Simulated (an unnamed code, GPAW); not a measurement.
# Work function of Rb/Pd(100) at several levels

How far do functional and basis move the work function of Rb/Pd(100)?

Method: unnamed-code plane waves; slab in vacuum with a dipole correction, relaxation, in the first sound run; inputs show where later runs differ, in GPAW 26.7.0 and the unnamed code.

**1. The starting structure**

The cell holds 17 atoms: 16 Pd and 1 Rb. Its edges and angles: a = 5.501 Å, b = 5.501 Å, c = 25.064 Å, α = 90.0°, β = 90.0°, γ = 90.0°. Vacuum lies along c.

**2. Relaxing the atoms**

The atoms are relaxed first, since the surface dipole, and with it the work function, follows the positions of the outer layers. The lowest 12 atoms are held at bulk positions and keep their forces.

input.yaml

```yaml
crystal:
  lattice:
    - [5.5012907576, 0.0, 0.0]
    - [0.0, 5.5012907576, 0.0]
    - [0.0, 0.0, 25.0639480098]
  atoms:
    - { symbol: Pd, position: [0.25, 0.25, 0.3191835539] }
    - { symbol: Pd, position: [0.0, 0.0, 0.3967850554] }
    - { symbol: Pd, position: [0.25, 0.25, 0.474386557] }
    - { symbol: Pd, position: [0.0, 0.0, 0.5519880585] }
    - { symbol: Pd, position: [0.25, 0.75, 0.3191835539] }
    - { symbol: Pd, position: [0.0, 0.5, 0.3967850554] }
    - { symbol: Pd, position: [0.25, 0.75, 0.474386557] }
    - { symbol: Pd, position: [0.0, 0.5, 0.5519880585] }
    - { symbol: Pd, position: [0.75, 0.25, 0.3191835539] }
    - { symbol: Pd, position: [0.5, 0.0, 0.3967850554] }
    - { symbol: Pd, position: [0.75, 0.25, 0.474386557] }
    - { symbol: Pd, position: [0.5, 0.0, 0.5519880585] }
    - { symbol: Pd, position: [0.75, 0.75, 0.3191835539] }
    - { symbol: Pd, position: [0.5, 0.5, 0.3967850554] }
    - { symbol: Pd, position: [0.75, 0.75, 0.474386557] }
    - { symbol: Pd, position: [0.5, 0.5, 0.5519880585] }
    - { symbol: Rb, position: [0.25, 0.25, 0.6808164461] }
kpoints:
  mp_grid: { grid: [6, 6, 1] }
hamiltonian:
  xc: pbe
scf:
  occupations: { method: fermi_dirac, width: 0.1 }
efield:
  axis: 3
  dipole_correction: true
  ramp_width: 0.05
relax:
  f_tol: 0.02
  max_steps: 60
  constraints: [{ sites: [0, 1, 2, 4, 5, 6, 8, 9, 10, 12, 13, 14] }]
output:
  write_potential: true
  write_density: true
  volumetric_format: npy
```

Started as:

```console
$ dft run input.yaml --threads 4 --pin off --max-ram 8192MiB --backend cpu --events-out ev --progress --plain --runs-dir out
```

Numbers of over 12 decimals in the logs are rounded to 6 here.

The log of the run:

```text
Engine: dft, aarch64-unknown-linux-gnu
Pseudopotentials: kind: paw
Pseudopotential: Pd, paw, valence charge 18, recommended cutoff 420 eV (normal), Pd.paw
Pseudopotential: Rb, paw, valence charge 9, recommended cutoff 420 eV (normal), Rb.paw
Functional definition: PBE
  parameter kappa = 0.804
  parameter beta = 0.066725
  exchange = pbe_x(kappa = kappa, mu = beta*pi^2/3)
  correlation = pbe_c(beta = beta)
Crystal: 17 atoms, lattice volume = 758.540 Å³
Basis set: ecut = 420 eV, 14775 PW (Γ), exchange–correlation on 80×80×360 points (8 copies of the dense FFT grid, shifted against one another)
Bands: 179, of which v1, the nominal top of the filled ones, is band 149 counted from 1 (148 counted from 0)
Symmetry: 8 space group operations
Space group: P4mm (ITA 99), of the structure as read, at distance tolerance 9.1e-5 Å
k-points: 10 of 36
Non-local potential: Pd, projectors of the file, l = 0: 2, l = 1: 2, l = 2: 2, l = 3: 1
Non-local potential: Rb, projectors of the file, l = 0: 3, l = 1: 2, l = 2: 2
PAW form: soft (Blöchl's): semilocal exchange-correlation on the pseudo side does not see the compensation charge
PAW one-centre angular grid: Pd, 590 points (default); XC on 64 Gauss nodes
PAW one-centre angular grid: Rb, 110 points (default); XC on 64 Gauss nodes
Initial density: superposition of atomic densities (neutral atoms: chi_scale 0, normalization atom), corrected by the library's trained network
Initial wavefunctions: pseudopotential atomic-orbital guess
Functional: x = pbe(κ = 0.804, μ = 0.219515), c = pbe(β = 0.066725)
SCF iter   1: F=—  HF=-114829.102762 eV  |F-HF|=—  |Δ(HF+E_count)|=         —  Δρ=1.30e-2  dr2=1.38e1  ethr=1.77e-3  p=0.569 e·Å  D=1.36e-1 V/Å  ΔV_dip=-3.40 eV  dr2_dipole=6.82e-1  V_vac-E_F(+/−)=1.27/4.67 eV  ⟨swp⟩=6.8  Hψ=7261  notcnv=0  defer=58
efield: sawtooth ramp at fractional position 0.9750 (placed from the atoms, in the widest stretch of the axis that holds none; the zero of the levels goes with the place), width 0.0500; the density the first Hamiltonian is built on has a dipole p = 0.569 e·Å; the dipole correction subtracts the counter field D = 1.36e-1 V/Å, which shifts the + side's vacuum level by -3.40 eV against the − side's; the planar-averaged density in the ramp window peaks in size at 2.0e-5 e/Å³
preconditioner: auto → LDOS  [metal: Δε(μ)=0.007 eV  Ē_g=5.773 eV  σ=0.100 eV  W_gap=0.02  n_scr=150 (ndim 8)  ℏωp=17.4 eV  f_vac=0.593  D(μ)=33.06/eV (n_scr^D=306)  β→1.0]
SCF iter   2: F=—  HF=-114828.848829 eV  |F-HF|=—  |Δ(HF+E_count)|=   2.54e-1  Δρ=5.54e-3  dr2=7.26e-1  ethr=1.77e-3  p=0.589 e·Å  D=1.41e-1 V/Å  ΔV_dip=-3.52 eV  dr2_dipole=1.42e-2  V_vac-E_F(+/−)=1.60/5.12 eV  ⟨swp⟩=2.2  Hψ=2195  notcnv=0  defer=104
SCF iter   3: F=—  HF=-114828.855467 eV  |F-HF|=—  |Δ(HF+E_count)|=   6.64e-3  Δρ=2.55e-3  dr2=3.02e-1  ethr=2.45e-4  p=0.543 e·Å  D=1.30e-1 V/Å  ΔV_dip=-3.25 eV  dr2_dipole=1.48e-3  V_vac-E_F(+/−)=1.72/4.96 eV  ⟨swp⟩=2.0  Hψ=2643  notcnv=0  defer=105
SCF iter   4: F=—  HF=-114828.826870 eV  |F-HF|=—  |Δ(HF+E_count)|=   2.86e-2  Δρ=1.31e-3  dr2=2.78e-2  ethr=1.02e-4  p=0.560 e·Å  D=1.33e-1 V/Å  ΔV_dip=-3.35 eV  dr2_dipole=6.65e-3  V_vac-E_F(+/−)=1.74/5.09 eV  ⟨swp⟩=2.1  Hψ=2658  notcnv=0  defer=105
SCF iter   5: F=—  HF=-114828.825826 eV  |F-HF|=—  |Δ(HF+E_count)|=   1.04e-3  Δρ=5.24e-4  dr2=1.09e-2  ethr=9.36e-6  p=0.552 e·Å  D=1.32e-1 V/Å  ΔV_dip=-3.30 eV  dr2_dipole=1.98e-3  V_vac-E_F(+/−)=1.79/5.09 eV  ⟨swp⟩=2.0  Hψ=2930  notcnv=0  defer=105
SCF iter   6: F=—  HF=-114828.825975 eV  |F-HF|=—  |Δ(HF+E_count)|=   1.49e-4  Δρ=2.39e-4  dr2=1.09e-3  ethr=3.67e-6  p=0.543 e·Å  D=1.30e-1 V/Å  ΔV_dip=-3.25 eV  dr2_dipole=4.05e-6  V_vac-E_F(+/−)=1.84/5.09 eV  ⟨swp⟩=2.0  Hψ=1889  notcnv=0  defer=105
SCF iter   7: F=—  HF=-114828.825471 eV  |F-HF|=—  |Δ(HF+E_count)|=   5.04e-4  Δρ=8.22e-5  dr2=8.43e-5  ethr=3.66e-7  p=0.542 e·Å  D=1.29e-1 V/Å  ΔV_dip=-3.24 eV  dr2_dipole=3.78e-7  V_vac-E_F(+/−)=1.85/5.09 eV  ⟨swp⟩=1.9  Hψ=2372  notcnv=0  defer=105
SCF iter   8: F=—  HF=-114828.825505 eV  |F-HF|=—  |Δ(HF+E_count)|=   3.43e-5  Δρ=3.47e-5  dr2=2.42e-5  ethr=2.84e-8  p=0.542 e·Å  D=1.29e-1 V/Å  ΔV_dip=-3.24 eV  dr2_dipole=2.29e-6  V_vac-E_F(+/−)=1.85/5.09 eV  ⟨swp⟩=2.6  Hψ=2522  notcnv=0  defer=105
SCF iter   9: F=-114828.825501 eV  HF=-114828.825508 eV  |F-HF|=6.96e-6  |Δ(HF+E_count)|=   2.38e-6  Δρ=2.34e-5  dr2=8.84e-6  ethr=3.37e-9  p=0.541 e·Å  D=1.29e-1 V/Å  ΔV_dip=-3.23 eV  dr2_dipole=1.10e-6  V_vac-E_F(+/−)=1.86/5.09 eV  ⟨swp⟩=12.3  Hψ=15772  notcnv=0
WARN: efield: at this solve's end the planar-averaged density reaches 1.71e-5 e/Å³ inside the ramp window [0.9351, 0.0649] (bound 1e-5 e/Å³); the window's nearer edge stands 6.37 Å from this solve's nearest atom along the axis. Its work functions, free energy, forces, stress, dipole, levels and responses can be off, and this figure does not tell by how much. A short vacuum, a low `basis.ecutwfc` or `basis.ecutrho_ratio` and negative occupations (`scf.occupations.method`) can put density there. See the manual's quickstart, § The vacuum guard
SCF 1 converged in 9 iterations: F = -114828.825501 eV  dr2 = 8.84e-6
  greatest PAW one-centre occupation: 0.999 electrons in one spin orbital (limit 2), on the Pd atom at site 0 (counted from 0), in its partial waves of l = 0
relax step   1: F+E_penalty+E_count = -114828.82550090 eV  Δ(F+E_penalty+E_count) = +0.000e0 eV  max|allowed force component| = 6.731e-1 eV/Å  Δτ_max = 0.0000 Å  (9 SCF iters, dr2 threshold 1.00e-5 eV, accepted)
Initial density: handed on by an earlier stage of this run
Initial wavefunctions: those handed on with the density
iter 1 solved again at ethr=1.40e-4 eV; its pass at ethr=3.10e-3 eV (dr2=4.16e-1 eV) is discarded
SCF iter   1: F=—  HF=-114828.941476 eV  |F-HF|=—  |Δ(HF+E_count)|=         —  Δρ=3.70e-3  dr2=4.96e-1  ethr=1.40e-4  p=0.541 e·Å  D=1.29e-1 V/Å  ΔV_dip=-3.23 eV  dr2_dipole=1.05e-1  V_vac-E_F(+/−)=1.88/5.11 eV  ⟨swp⟩=1.0  Hψ=5666  notcnv=0  defer=111
efield: sawtooth ramp at fractional position 0.9750 (handed on by an earlier solve), width 0.0500; the density the first Hamiltonian is built on has a dipole p = 0.541 e·Å; the dipole correction subtracts the counter field D = 1.29e-1 V/Å, which shifts the + side's vacuum level by -3.23 eV against the − side's; the planar-averaged density in the ramp window peaks in size at 1.6e-5 e/Å³
[...]
relax step   5: F+E_penalty+E_count = -114829.08958516 eV  Δ(F+E_penalty+E_count) = -5.805e-3 eV  max|allowed force component| = 5.042e-2 eV/Å  Δτ_max = 0.0527 Å  (7 SCF iters, dr2 threshold 1.29e-6 eV, accepted)
SCF iter   1: F=—  HF=-114829.090622 eV  |F-HF|=—  |Δ(HF+E_count)|=         —  Δρ=3.64e-4  dr2=7.61e-3  ethr=6.11e-6  p=0.598 e·Å  D=1.43e-1 V/Å  ΔV_dip=-3.58 eV  dr2_dipole=2.15e-3  V_vac-E_F(+/−)=1.52/5.09 eV  ⟨swp⟩=3.3  Hψ=3712  notcnv=0  defer=102
efield: sawtooth ramp at fractional position 0.9750 (handed on by an earlier solve), width 0.0500; the density the first Hamiltonian is built on has a dipole p = 0.598 e·Å; the dipole correction subtracts the counter field D = 1.43e-1 V/Å, which shifts the + side's vacuum level by -3.58 eV against the − side's; the planar-averaged density in the ramp window peaks in size at 4.6e-6 e/Å³
preconditioner: auto → LDOS  [metal: Δε(μ)=0.009 eV  Ē_g=6.065 eV  σ=0.100 eV  W_gap=0.02  n_scr=150 (ndim 8)  ℏωp=17.4 eV  f_vac=0.595  D(μ)=31.97/eV (n_scr^D=298)  β→1.0]
SCF iter   2: F=—  HF=-114829.090527 eV  |F-HF|=—  |Δ(HF+E_count)|=   9.53e-5  Δρ=1.34e-4  dr2=9.01e-4  ethr=2.56e-6  p=0.599 e·Å  D=1.43e-1 V/Å  ΔV_dip=-3.58 eV  dr2_dipole=2.24e-4  V_vac-E_F(+/−)=1.51/5.09 eV  ⟨swp⟩=2.0  Hψ=2945  notcnv=0  defer=103
SCF iter   3: F=—  HF=-114829.090565 eV  |F-HF|=—  |Δ(HF+E_count)|=   3.82e-5  Δρ=1.35e-4  dr2=2.90e-4  ethr=3.03e-7  p=0.599 e·Å  D=1.43e-1 V/Å  ΔV_dip=-3.58 eV  dr2_dipole=2.71e-6  V_vac-E_F(+/−)=1.51/5.09 eV  ⟨swp⟩=2.5  Hψ=2576  notcnv=0  defer=103
SCF iter   4: F=—  HF=-114829.090518 eV  |F-HF|=—  |Δ(HF+E_count)|=   4.70e-5  Δρ=3.22e-5  dr2=2.07e-5  ethr=9.75e-8  p=0.599 e·Å  D=1.43e-1 V/Å  ΔV_dip=-3.58 eV  dr2_dipole=3.78e-7  V_vac-E_F(+/−)=1.51/5.09 eV  ⟨swp⟩=2.0  Hψ=2783  notcnv=0  defer=103
SCF iter   5: F=—  HF=-114829.090145 eV  |F-HF|=—  |Δ(HF+E_count)|=   3.73e-4  Δρ=1.52e-5  dr2=6.30e-6  ethr=6.96e-9  p=0.599 e·Å  D=1.43e-1 V/Å  ΔV_dip=-3.58 eV  dr2_dipole=2.02e-10  V_vac-E_F(+/−)=1.51/5.09 eV  ⟨swp⟩=2.5  Hψ=2689  notcnv=0  defer=103
SCF iter   6: F=—  HF=-114829.090146 eV  |F-HF|=—  |Δ(HF+E_count)|=   3.85e-7  Δρ=9.09e-6  dr2=2.05e-6  ethr=2.12e-9  p=0.599 e·Å  D=1.43e-1 V/Å  ΔV_dip=-3.58 eV  dr2_dipole=4.40e-8  V_vac-E_F(+/−)=1.51/5.09 eV  ⟨swp⟩=1.8  Hψ=1782  notcnv=0  defer=103
SCF iter   7: F=—  HF=-114829.090146 eV  |F-HF|=—  |Δ(HF+E_count)|=   1.70e-7  Δρ=3.44e-6  dr2=2.82e-7  ethr=6.91e-10  p=0.599 e·Å  D=1.43e-1 V/Å  ΔV_dip=-3.58 eV  dr2_dipole=1.23e-8  V_vac-E_F(+/−)=1.51/5.09 eV  ⟨swp⟩=1.7  Hψ=1828  notcnv=0  defer=103
SCF iter   8: F=-114829.090146 eV  HF=-114829.090146 eV  |F-HF|=6.08e-9  |Δ(HF+E_count)|=   8.47e-8  Δρ=8.91e-7  dr2=1.41e-8  ethr=3.37e-11  p=0.599 e·Å  D=1.43e-1 V/Å  ΔV_dip=-3.58 eV  dr2_dipole=3.24e-10  V_vac-E_F(+/−)=1.51/5.09 eV  ⟨swp⟩=10.1  Hψ=12489  notcnv=0
SCF 6 converged in 8 iterations: F = -114829.090146 eV  dr2 = 1.41e-8
relax step   6: F+E_penalty+E_count = -114829.09014582 eV  Δ(F+E_penalty+E_count) = -5.607e-4 eV  max|allowed force component| = 9.779e-3 eV/Å  Δτ_max = 0.0258 Å  (8 SCF iters, accepted)
NSCF: frozen V_eff on 10 k-points
the band table was solved once a step of the walk had ended and its energy, with any forces and stress, was formed, with the checks that follow a solve (8109 applications of the Hamiltonian). They found nothing against the state; the energy, forces and stress were not computed again (output.eigenvalues in the input reference)
WARN: The output density's exchange-correlation potential varies sharply where the density is thin. Do not read a vacuum level from v_tot or v_xc, or from such a field of the output density. On a cell that repeats whose density bears no net charge and no dipole along the vacuum's axis use v_es (v_loc + v_h of the components); under efield.dipole_correction with no amplitude use v_es + v_field, which holds any externa [...]
SCF converged after 8 iterations
Free energy (F): -114829.090146 eV
Harris-Foulkes:  -114829.090146 eV  (|F-HF|=6.08e-9)
Internal energy: -114828.083953 eV  (E = F + TS)
E sigma→0 (E₀):  -114828.587049 eV
Entropy (-TS):   -1.006193 eV (-59.188 meV/atom)
Fermi energy:    4.405347 eV
Dipole field:    D = 0.142902 V/Å  (p = 0.599037 e·Å, saw-weighted, corrected)
Work function:   Φ+ = 1.5088 eV   Φ− = 5.0906 eV
Levels:          The Fermi level and band energies are counted from a zero that moves with the ramp; work functions are not
--- Per-component energies (eV) ---
  E_band       = -6636.336962
  E_kinetic    = 8410.554750
  E_local      = -529262.808057  (includes V_loc(G=0)·N_el)
  E_nonlocal   = 3654.389092
  E_hartree    = 259664.021318
  E_xc         = -2821.341573
  E_vxc        = -3511.395303  (∫ρ·V_xc dr)
  E_paw        = -62626.846648  (= ΣΔE_a)
  E_vpaw       = -5316.016713  (= ΣTr[D̂ρ^β])
  E_aug_tail   = 0.003559  (compensation charges beyond the density's cutoff)
  E_efield     = 0.042802  (sawtooth field / dipole correction)
  E_vefield    = 60.869103  (∫n·V_field dr)
  E_ewald      = 208153.900805
  E_smearing   = -1.006193  (= −TS)
  E_closure    = -0.000000  (closes the sum)
  Σ components = -114829.090146   (vs F -114829.090146, Δ=0.00e0)
--- Forces (eV/Å), atoms counted from 1 ---
  atom   1  Pd    -0.00000000     0.00000000    -0.18884402
  atom   2  Pd     0.00036003     0.00036003    -0.12810424
  atom   3  Pd    -0.00000000     0.00000000     0.40854838
  atom   4  Pd    -0.00279753    -0.00279753    -0.00492114
  atom   5  Pd     0.00000000     0.00000000    -0.19203624
  atom   6  Pd     0.00036003    -0.00036003    -0.12810424
  atom   7  Pd     0.00000000     0.00000000     0.33380007
  atom   8  Pd    -0.00279753     0.00279753    -0.00492114
  atom   9  Pd    -0.00000000     0.00000000    -0.19203624
  atom  10  Pd    -0.00036003     0.00036003    -0.12810424
  atom  11  Pd    -0.00000000     0.00000000     0.33380007
  atom  12  Pd     0.00279753    -0.00279753    -0.00492114
  atom  13  Pd     0.00000000     0.00000000    -0.19612643
  atom  14  Pd    -0.00036003    -0.00036003    -0.12810424
  atom  15  Pd     0.00000000     0.00000000     0.21510563
  atom  16  Pd     0.00279753     0.00279753    -0.00492114
  atom  17  Rb    -0.00000000     0.00000000     0.00977920
  max |Σ_I F_I| component: 1.11e-4 eV/Å
--- Band table (eV; the first three rows and the last of 10) ---
  k-point 0: bands = [... 145 lower, 4.4673, 4.4973, 4.4973, 4.7054, 4.7310, 5.0481, 5.0619, 5.3504, ... 26 higher]
  k-point 1: bands = [... 145 lower, 4.3293, 4.4961, 4.5162, 4.5364, 4.7936, 4.8251, 4.8273, 4.8274, ... 26 higher]
  k-point 2: bands = [... 145 lower, 4.2843, 4.2878, 4.3167, 4.3593, 4.3627, 4.5037, 4.5338, 4.5406, ... 26 higher]
  k-point 9: bands = [... 145 lower, 3.8191, 3.8261, 3.8498, 4.3923, 4.3923, 4.3944, 4.4022, 4.9828, ... 26 higher]
--- Relaxed structure (6 steps of the walk, 6 accepted, 0 SCFs on fresh bases) ---
  F+E_penalty+E_count = -114829.09014582 eV   max|allowed force component| = 9.779e-3 eV/Å
  atoms:
    - { symbol: Pd, position: [0.25, 0.25, 0.319184] }
    - { symbol: Pd, position: [0.0, 0.0, 0.396785] }
    - { symbol: Pd, position: [0.25, 0.25, 0.474387] }
    - { symbol: Pd, position: [-0.00124702, -0.00124702, 0.553989] }
    - { symbol: Pd, position: [0.25, 0.75, 0.319184] }
    - { symbol: Pd, position: [0.0, 0.5, 0.396785] }
    - { symbol: Pd, position: [0.25, 0.75, 0.474387] }
    - { symbol: Pd, position: [-0.00124702, 0.501247, 0.553989] }
    - { symbol: Pd, position: [0.75, 0.25, 0.319184] }
    - { symbol: Pd, position: [0.5, 0.0, 0.396785] }
    - { symbol: Pd, position: [0.75, 0.25, 0.474387] }
    - { symbol: Pd, position: [0.501247, -0.00124702, 0.553989] }
    - { symbol: Pd, position: [0.75, 0.75, 0.319184] }
    - { symbol: Pd, position: [0.5, 0.5, 0.396785] }
    - { symbol: Pd, position: [0.75, 0.75, 0.474387] }
    - { symbol: Pd, position: [0.501247, 0.501247, 0.553989] }
    - { symbol: Rb, position: [0.25, 0.25, 0.659619] }
```

Wall time 6.5 min (4 threads of Arm Neoverse N1, shared host); peak memory 3 GiB.

The steps of the relaxation:

```tsv
step	energy less that of the first step (eV)	largest force component (eV/Å)
1	0.0000	0.6731
2	-0.0961	0.6195
3	-0.2020	0.4282
4	-0.2583	0.1239
5	-0.2641	0.0504
6	-0.2646	0.0098
```

The run keeps the 8 symmetry operations that it works with, so distortions that break them were not tested.

The atoms that moved most (Å):

```tsv
atom	dx	dy	dz	length
Rb17	0.000	0.000	-0.531	0.531
Pd16	0.007	0.007	0.050	0.051
Pd12	0.007	-0.007	0.050	0.051
Pd8	-0.007	0.007	0.050	0.051
Pd4	-0.007	-0.007	0.050	0.051
```

This step gave:

```yaml
free_energy: -114829.0901 eV
smearing_term_ts: 1.006 eV
symmetry_operations: 8
upper_work_function: 1.509 eV
lower_work_function: 5.091 eV
dipole_along_the_normal: 0.5990 e·Å
dipole_field: 0.1429 V/Å
vacuum_level_above: 5.914 eV
vacuum_level_below: 9.496 eV
```

Table of electrostatic potential energy of an electron (with the applied field's), less the Fermi level, planar mean by z:

```tsv
z (Å)	electrostatic potential energy of an electron (with the applied field's), less the Fermi level, planar mean (eV)
0.0	3.30
0.5	4.73
1.0	5.09
1.5	5.09
2.0	5.09
2.5	5.09
3.0	5.09
3.5	5.09
4.0	5.09
4.5	5.09
5.0	5.07
5.5	5.03
6.0	4.87
6.5	4.26
7.0	1.73
7.5	-7.90
8.0	-15.2
8.5	-8.18
9.0	-1.43
9.5	-9.59
10.0	-15.3
10.5	-7.36
11.0	-1.71
11.5	-10.7
12.0	-14.9
12.5	-6.00
13.0	-1.34
13.5	-10.5
14.0	-14.6
14.5	-5.25
15.0	2.23
15.5	2.54
16.0	-0.742
16.5	-5.05
17.0	-2.53
17.5	0.412
18.0	1.08
18.5	1.29
19.0	1.39
19.5	1.45
20.0	1.47
20.5	1.49
21.0	1.50
21.5	1.50
22.0	1.51
22.5	1.51
23.0	1.51
23.5	1.51
24.0	1.51
24.5	1.70
```

The valence density, planar mean oscillates, so the rows of the table below give means over windows of 1.95 Å about each position, cut where the curve ends. Its maxima inside the range that stand out by 2 % of the span (Å: e/Å³): 7.9: 2.20, 9.9: 2.24, 11.8: 2.24, 13.9: 2.22, 16.6: 0.188. Its minima: 8.9: 0.375, 10.9: 0.371, 12.9: 0.344, 15.5: 0.0643.

Table of valence density, planar mean by z; means over each step:

```tsv
z (Å)	valence density, planar mean (e/Å³)
2.92	6.4e-6
4.87	0.00109
6.82	0.390
8.77	1.22
10.72	1.23
12.67	1.18
14.62	0.876
16.57	0.135
18.52	0.00588
20.47	2.0e-4
```

The relaxation lowered the energy of the cell by 0.265 eV.

(Part 1 of 3 ends here.)

[Logs are printed without paths, hosts, clocks, repeated set-up lines and the standing remarks that a program may print on its own settings, such as how far it seeks lower states.]

[Hosts, paths, dates, database ids (printed as entryN), source tags and the programs' standing remarks are cut or masked in the printed files.]
